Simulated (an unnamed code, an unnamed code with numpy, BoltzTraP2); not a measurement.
# Strain and the band edges of CsRbCl2 (invented, alpha-NaFeO2 type)

What does a small strain do to the gap and valleys of CsRbCl2 (invented, alpha-NaFeO2 type)? The cell was relaxed beforehand at this level; its volume lies 3.5 % over that of the starting entry.

Method: DFT PBE, scalar-relativistic, plane waves, PAW, in the unnamed code.

Most raw output is cut from this account.

### 1. Set-up

The structure is trigonal, space group R-3m (No. 166). The conventional cell has a = 4.864 Å, b = 4.864 Å, c = 23.881 Å, α = 90.00°, β = 90.00°, γ = 120.00°. Rb has 6 Cl at 3.38 Å nearest. Cs has 6 Cl at 3.51 Å nearest. Nearest to Cl lie 3 Rb at 3.38 Å and 3 Cs at 3.51 Å. Farther neighbours and most contacts between anions are not listed.

### 2. Tight relaxation

The runs that follow take small differences, which need a base closer to rest than an ordinary relaxation gives.

Contents of input.yaml:

```yaml
crystal:
  lattice:
    - [2.4320809451, 1.4041624196, 7.9602128927]
    - [-2.4320809451, 1.4041624196, 7.9602128927]
    - [0.0, -2.8083253454, 7.9602128035]
  atoms:
    - { symbol: Rb, position: [1.0, 0.0, 0.0] }
    - { symbol: Cs, position: [0.5, 0.5, 0.5] }
    - { symbol: Cl, position: [0.2547029954, 0.2547029954, 0.2547029954] }
    - { symbol: Cl, position: [0.7452970046, 0.7452970046, 0.7452970046] }
kpoints:
  mp_grid: { grid: [6, 6, 6] }
hamiltonian:
  xc: pbe
scf:
  occupations: { method: fixed }
output:
  forces: true
  stress: true
  eigenvalues: true
relax:
  adjacent_minimum: "off"
  f_tol: 0.001
  max_steps: 60
  cell: { stress_tol: 0.01 }
```

Started as:

```bash
> dft run input.yaml --threads 2 --pin off --max-ram 5120MiB --backend cpu --events-out ev --progress --plain --runs-dir out
```

Wall time 18 s (2 threads of Intel Xeon Platinum 8488C (Sapphire Rapids), shared host); peak memory 0.55 GiB.

Relaxation path:

| step | energy less that of the first step (eV) | largest force component (eV/Å) | pressure (GPa) | volume (Å³) |
| --- | --- | --- | --- | --- |
| 1 | 0.0000 | 0.0043 | 0.02 | 163.11 |
| 2 | 0.0000 | 0.0013 | 0.01 | 163.22 |
| 3 | 0.0000 | 0.0005 | 0.00 | 163.36 |
| 4 | 0.0000 | 0.0001 | 0.00 | 163.38 |
| 5* | 0.0000 | 0.0001 | 0.00 | 163.38 |

Relaxation steps marked * repeat the geometry before them on a plane-wave basis chosen anew for their cell, so energy and pressure can jump there.

The run keeps the 12 symmetry operations that it works with, so distortions that break them were not tested.

| conventional cell, symmetrised | before | after | change |
| --- | --- | --- | --- |
| a (Å) | 4.864 | 4.865 | +0.0 % |
| b (Å) | 4.864 | 4.865 | +0.0 % |
| c (Å) | 23.881 | 23.910 | +0.1 % |
| volume (Å³/atom) | 40.78 | 40.84 | +0.2 % |

Final coordinates:

```xyz
4
Lattice="2.4326 1.4045 7.9698 -2.4326 1.4045 7.9698 0.0000 -2.8090 7.9698" Properties=species:S:1:pos:R:3 pbc="T T T"
Rb    2.4326    1.4045    7.9698
Cs    0.0000    0.0000   11.9548
Cl    0.0000    0.0000    6.0876
Cl    0.0000    0.0000   17.8219
```

Numbers from this step:

```yaml
free_energy: -11104.9795 eV
pressure: -6.37e-4 GPa
energy_per_atom: -2776.2449 eV
volume_per_atom: 40.84 Å³
vbm_k: 0, 0, 0
cbm_k: 0, 0, 0
gap_on_the_ground_state_mesh: 4.823 eV
direct_gap_on_the_ground_state_mesh: 4.823 eV
```

The cell grew by 0.2 % in volume.

### 3. Curvature at the band edges

The curvature is taken from levels at small steps around each extremum, in 13 directions and at two step lengths.

Contents of input.yaml:

```yaml
crystal:
  lattice:
    - [2.4326272496, 1.4044778286, 7.9698457672]
    - [-2.4326272496, 1.4044778286, 7.9698457672]
    - [0.0, -2.8089561637, 7.9698456779]
  atoms:
    - { symbol: Rb, position: [1.0, 0.0, 0.0] }
    - { symbol: Cs, position: [0.5, 0.5, 0.5] }
    - { symbol: Cl, position: [0.254609234, 0.254609234, 0.254609234] }
    - { symbol: Cl, position: [0.745390766, 0.745390766, 0.745390766] }
kpoints:
  mp_grid: { grid: [6, 6, 6] }
hamiltonian:
  xc: pbe
scf:
  occupations: { method: gaussian, width: 0.01 }
  n_extra_bands: 10
output:
  eigenvalues: true
  eigenstates:
    kpoints:
      - [0.0, 0.0, 0.0]
      - [0.003097317, -0.003097317, 0.0]
      - [0.001788237, 0.001788237, -0.003576474]
      - [0.010147523, 0.010147523, 0.010147523]
      - [0.003454608, -0.00092566, -0.002528949]
      - [0.00092566, -0.003454608, 0.002528949]
      - [0.009365516, 0.004985248, 0.007175382]
      - [-0.004985248, -0.009365516, -0.007175382]
      [... 204 more points cut here ...]
checkpoint:
  read: start.run
  write: ck
  compress: false
  write_wavefunctions: false
  write_every: 100000
```

The job ended after 17 s (2 threads; peak memory 0.75 GiB; 33 s of CPU time).

This step gave:

```yaml
gap: 4.823 eV
least_direct_gap_at_the_extrema: 4.823 eV
```

Principal masses from central differences at 0.008 and 0.03 1/Å; none where several bands meet, where no mass tensor could be fitted or where the gap at the point is too small for a parabola; further search points (duplicates, points on the flank of a listed extremum, points without a mass tensor) are left out; none for the valence maximum, since another band lies close below it and the curvature changes within a few kT or between the two step lengths. Band extrema:

| band | point | k1 | k2 | k3 | valleys in the zone | degeneracy | E - E_VBM (eV) | direct gap there (eV) | m1 (m_e) | m2 (m_e) | m3 (m_e) | DOS mass of one valley (m_e) | conductivity mass (m_e) | non-parabolicity (1/eV) |
| --- | --- | --- | --- | --- | --- | --- | --- | --- | --- | --- | --- | --- | --- | --- |
| conduction | Γ | 0 | 0 | 0 | 1 | 1 | 4.823 | 4.823 | 0.426 | 0.427 | 0.432 | 0.428 | 0.428 | - |
| conduction | F | 0 | -0.5 | -0.5 | 3 | 1 | 5.755 | 5.801 | 0.519 | 0.6 | 1.31 | 0.742 | 0.689 | - |
| valence | Γ | 0 | 0 | 0 | 1 | 1 | 0 | 4.823 | - | - | - | - | - | - |

The refined gap is 4.823 eV, within a few meV of the value on the ground-state mesh. Spin–orbit coupling is left out, and with these heavy atoms it can move the edges and change the masses.

### 4. Strained cell: uniform, +0.5 %

Uniform scaling of the cell gives the volume potentials and the stiffness against it.

The cell differs from the one that the last finished run ended in (a 8.450 → 8.493 Å, b 8.450 → 8.493 Å, c 8.450 → 8.493 Å).

Contents of input.yaml:

```yaml
crystal:
  lattice:
    - [2.4447903859, 1.4115002177, 8.009694996]
    - [-2.4447903859, 1.4115002177, 8.009694996]
    - [0.0, -2.8230009445, 8.0096949063]
  atoms:
    - { symbol: Rb, position: [1.0, 0.0, 0.0] }
    - { symbol: Cs, position: [0.5, 0.5, 0.5] }
    - { symbol: Cl, position: [0.254609234, 0.254609234, 0.254609234] }
    - { symbol: Cl, position: [0.745390766, 0.745390766, 0.745390766] }
kpoints:
  mp_grid: { grid: [6, 6, 6] }
hamiltonian:
  xc: pbe
scf:
  occupations: { method: gaussian, width: 0.01 }
  n_extra_bands: 7
output:
  forces: true
  stress: true
  eigenvalues: true
  eigenstates: { kpoints: [[0.0, 0.0, 0.0], [0.0, 0.0, 0.0]] }
  write_potential: true
  volumetric_format: npy
relax:
  adjacent_minimum: "off"
  f_tol: 0.002
  max_steps: 30
```

Run time: 7.6 s. Hardware: 2 threads; peak memory 0.54 GiB; 14 s of CPU time.

Hardly anything moved in the relaxation; the energy changed by under 0.2 meV an atom.

From the run's Fermi level; bands 1 to 16 are filled. Levels at the listed points:

| k1 | k2 | k3 | band 14 (eV) | band 15 (eV) | band 16 (eV) | band 17 (eV) | band 18 (eV) | band 19 (eV) |
| --- | --- | --- | --- | --- | --- | --- | --- | --- |
| 0 | 0 | 0 | -2.401 | -2.401 | -2.389 | 2.389 | 4.411 | 4.943 |
| 0 | 0 | 0 | -2.401 | -2.401 | -2.389 | 2.389 | 4.411 | 4.943 |

The pressure is -0.19 GPa.

### 5. Strained cell: uniform, -0.5 %

The opposite sign, so that central differences cancel the even orders.

The cell differs from the one that the last finished run ended in (a 8.493 → 8.408 Å, b 8.493 → 8.408 Å, c 8.493 → 8.408 Å).

Edit input.yaml of step 4 so:

```diff
@@ -2,5 +2,5 @@
   lattice:
-    - [2.4447903859, 1.4115002177, 8.009694996]
-    - [-2.4447903859, 1.4115002177, 8.009694996]
-    - [0.0, -2.8230009445, 8.0096949063]
+    - [2.4204641134, 1.3974554394, 7.9299965383]
+    - [-2.4204641134, 1.3974554394, 7.9299965383]
+    - [0.0, -2.7949113828, 7.9299964495]
   atoms:
```

Elapsed: 7.2 s, on 2 threads; peak memory 0.54 GiB.

No atom moved by 0.005 Å in the relaxation.

From the run's Fermi level; bands 1 to 16 are filled. Levels at the listed points:

| k1 | k2 | k3 | band 14 (eV) | band 15 (eV) | band 16 (eV) | band 17 (eV) | band 18 (eV) | band 19 (eV) |
| --- | --- | --- | --- | --- | --- | --- | --- | --- |
| 0 | 0 | 0 | -2.447 | -2.447 | -2.434 | 2.434 | 4.418 | 4.928 |
| 0 | 0 | 0 | -2.447 | -2.447 | -2.434 | 2.434 | 4.418 | 4.928 |

The pressure is 0.20 GPa.

### 6. Strained cell: along x, +0.5 %

A stretch along x gives the potentials and stresses for that axis.

The cell differs from the one that the last finished run ended in (a 8.408 → 8.454 Å, b 8.408 → 8.454 Å, c 8.408 → 8.450 Å).

Edit input.yaml of step 5 so:

```diff
@@ -2,5 +2,5 @@
   lattice:
-    - [2.4204641134, 1.3974554394, 7.9299965383]
-    - [-2.4204641134, 1.3974554394, 7.9299965383]
-    - [0.0, -2.7949113828, 7.9299964495]
+    - [2.4447903859, 1.4044778286, 7.9698457672]
+    - [-2.4447903859, 1.4044778286, 7.9698457672]
+    - [0.0, -2.8089561637, 7.9698456779]
   atoms:
```

It took 9.9 s on 2 threads; peak memory 0.62 GiB.

No atom moved by 0.005 Å in the relaxation.

From the run's Fermi level; bands 1 to 16 are filled. Levels at the listed points:

| k1 | k2 | k3 | band 14 (eV) | band 15 (eV) | band 16 (eV) | band 17 (eV) | band 18 (eV) | band 19 (eV) |
| --- | --- | --- | --- | --- | --- | --- | --- | --- |
| 0 | 0 | 0 | -2.42 | -2.415 | -2.403 | 2.403 | 4.421 | 4.916 |
| 0 | 0 | 0 | -2.42 | -2.415 | -2.403 | 2.403 | 4.421 | 4.916 |

### 7. Strained cell: along x, -0.5 %

The same strain reversed: the difference of the two runs gives the linear term.

The cell differs from the one that the last finished run ended in (γ 33.6 → 33.3°; other edges change by under 0.2 %).

Edit input.yaml of step 6 so:

```diff
@@ -2,4 +2,4 @@
   lattice:
-    - [2.4447903859, 1.4044778286, 7.9698457672]
-    - [-2.4447903859, 1.4044778286, 7.9698457672]
+    - [2.4204641134, 1.4044778286, 7.9698457672]
+    - [-2.4204641134, 1.4044778286, 7.9698457672]
     - [0.0, -2.8089561637, 7.9698456779]
```

It took 8.3 s on 2 threads; peak memory 0.62 GiB; 16 s of CPU time.

Hardly anything moved in the relaxation; the energy changed by under 0.2 meV an atom.

From the run's Fermi level; bands 1 to 16 are filled. Levels at the listed points:

| k1 | k2 | k3 | band 14 (eV) | band 15 (eV) | band 16 (eV) | band 17 (eV) | band 18 (eV) | band 19 (eV) |
| --- | --- | --- | --- | --- | --- | --- | --- | --- |
| 0 | 0 | 0 | -2.433 | -2.428 | -2.42 | 2.42 | 4.41 | 4.921 |
| 0 | 0 | 0 | -2.433 | -2.428 | -2.42 | 2.42 | 4.41 | 4.921 |

### 8. Strained cell: along z, +0.5 %

A stretch along z gives the potentials and stresses for that axis.

The cell differs from the one that the last finished run ended in (a 8.447 → 8.488 Å, b 8.447 → 8.488 Å, c 8.450 → 8.488 Å).

Edit input.yaml of step 7 so:

```diff
@@ -2,5 +2,5 @@
   lattice:
-    - [2.4204641134, 1.4044778286, 7.9698457672]
-    - [-2.4204641134, 1.4044778286, 7.9698457672]
-    - [0.0, -2.8089561637, 7.9698456779]
+    - [2.4326272496, 1.4044778286, 8.009694996]
+    - [-2.4326272496, 1.4044778286, 8.009694996]
+    - [0.0, -2.8089561637, 8.0096949063]
   atoms:
```

Elapsed: 8.3 s, on 2 threads; peak memory 0.55 GiB; 16 s of CPU time.

From the run's Fermi level; bands 1 to 16 are filled. Levels at the listed points:

| k1 | k2 | k3 | band 14 (eV) | band 15 (eV) | band 16 (eV) | band 17 (eV) | band 18 (eV) | band 19 (eV) |
| --- | --- | --- | --- | --- | --- | --- | --- | --- |
| 0 | 0 | 0 | -2.413 | -2.413 | -2.405 | 2.405 | 4.399 | 4.949 |
| 0 | 0 | 0 | -2.413 | -2.413 | -2.405 | 2.405 | 4.399 | 4.949 |

### 9. Strained cell: along z, -0.5 %

The cell differs from the one that the last finished run ended in (a 8.488 → 8.413 Å, b 8.488 → 8.413 Å, c 8.488 → 8.413 Å, α 33.3 → 33.6°, β 33.3 → 33.6°, γ 33.3 → 33.6°).

Edit input.yaml of step 8 so:

```diff
@@ -2,5 +2,5 @@
   lattice:
-    - [2.4326272496, 1.4044778286, 8.009694996]
-    - [-2.4326272496, 1.4044778286, 8.009694996]
-    - [0.0, -2.8089561637, 8.0096949063]
+    - [2.4326272496, 1.4044778286, 7.9299965383]
+    - [-2.4326272496, 1.4044778286, 7.9299965383]
+    - [0.0, -2.8089561637, 7.9299964495]
   atoms:
```

Wall time 8.6 s (2 threads); peak memory 0.54 GiB; 16 s of CPU time.

From the run's Fermi level; bands 1 to 16 are filled. Levels at the listed points:

| k1 | k2 | k3 | band 14 (eV) | band 15 (eV) | band 16 (eV) | band 17 (eV) | band 18 (eV) | band 19 (eV) |
| --- | --- | --- | --- | --- | --- | --- | --- | --- |
| 0 | 0 | 0 | -2.435 | -2.435 | -2.418 | 2.418 | 4.432 | 4.923 |
| 0 | 0 | 0 | -2.435 | -2.435 | -2.418 | 2.418 | 4.432 | 4.923 |

### 10. Deformation potentials

Levels of different cells share no zero. Differences between bands need none; single edges are taken against a deep semicore band.

This step: DFT PBE, scalar-relativistic, plane waves, PAW (unnamed code with numpy post-processing).

Numbers from this step:

| Item | Value |
| --- | --- |
| modulus for uniform scaling (Voigt) | 13.1 GPa |
| conduction volume potential | -0.188 eV, from the deepest semicore band |
| valence volume potential | 2.795 eV, from the deepest semicore band |
| longitudinal constants | 21.5, 21.5, 19.5 GPa, along x, y and z of the run's Cartesian frame, ions relaxed |
| bulk modulus | 13.1 GPa |
| volume deformation potential of the gap | -2.982 eV, dE_gap/dlnV |
| pressure coefficient of the gap | 227.5 meV/GPa |

Central differences at +-0.005; hydro per unit volume strain; mean over a degenerate set; potential at the nuclei: smooth potential under a Gaussian of 0.2 Å, mean over atoms; neither reference gives absolute potentials; axial rows are left out, since a level close to the edge can cross it under strain. Deformation, by row:

| strain | band | point | kx (Å⁻¹) | ky (Å⁻¹) | kz (Å⁻¹) | dE/d(strain), from the electrostatic potential at the nuclei (eV) | the same from the deepest semicore band (eV) | lowest branch less the mean (eV) | highest branch less the mean (eV) |
| --- | --- | --- | --- | --- | --- | --- | --- | --- | --- |
| hydro | conduction | Γ | 0 | 0 | 0 | - | -0.188 | - | - |
| hydro | valence | Γ | 0 | 0 | 0 | - | 2.795 | - | - |

One per cent more volume, by uniform scaling, moves the gap of 4.82 eV by -30 meV.

### 11. Summary of results

| Quantity | Value |
| --- | --- |
| modulus for uniform scaling (Voigt) | 13.1 GPa |
| conduction volume potential | -0.188 eV, from the deepest semicore band |
| valence volume potential | 2.795 eV, from the deepest semicore band |
| longitudinal constants | 21.5, 21.5, 19.5 GPa, along x, y and z of the run's Cartesian frame, ions relaxed |
| bulk modulus | 13.1 GPa |
| volume deformation potential of the gap | -2.982 eV, dE_gap/dlnV |
| pressure coefficient of the gap | 227.5 meV/GPa |

What this shows: The gap changes by -2.98 eV per unit of uniform volume strain, and by 228 meV per GPa of hydrostatic pressure. Uniform shrinking of the cell opens the gap. Differences between bands need no reference. Shifts of a single edge depend on the reference, and the one used here is not absolute. Spin–orbit coupling is left out, which can shift and split bands of the heavier elements. The structure was built on a prototype and is not known to exist; its stability against other structures was not tested.

[Launcher and loader lines and one remark on files are left out of these logs.]

[Logs are printed without paths, hosts, clocks, repeated set-up lines and the standing remarks that a program may print on its own settings, such as how far it seeks lower states.]

[Hosts, paths, dates, database ids (printed as entryN), source tags and the programs' standing remarks are cut or masked in the printed files.]
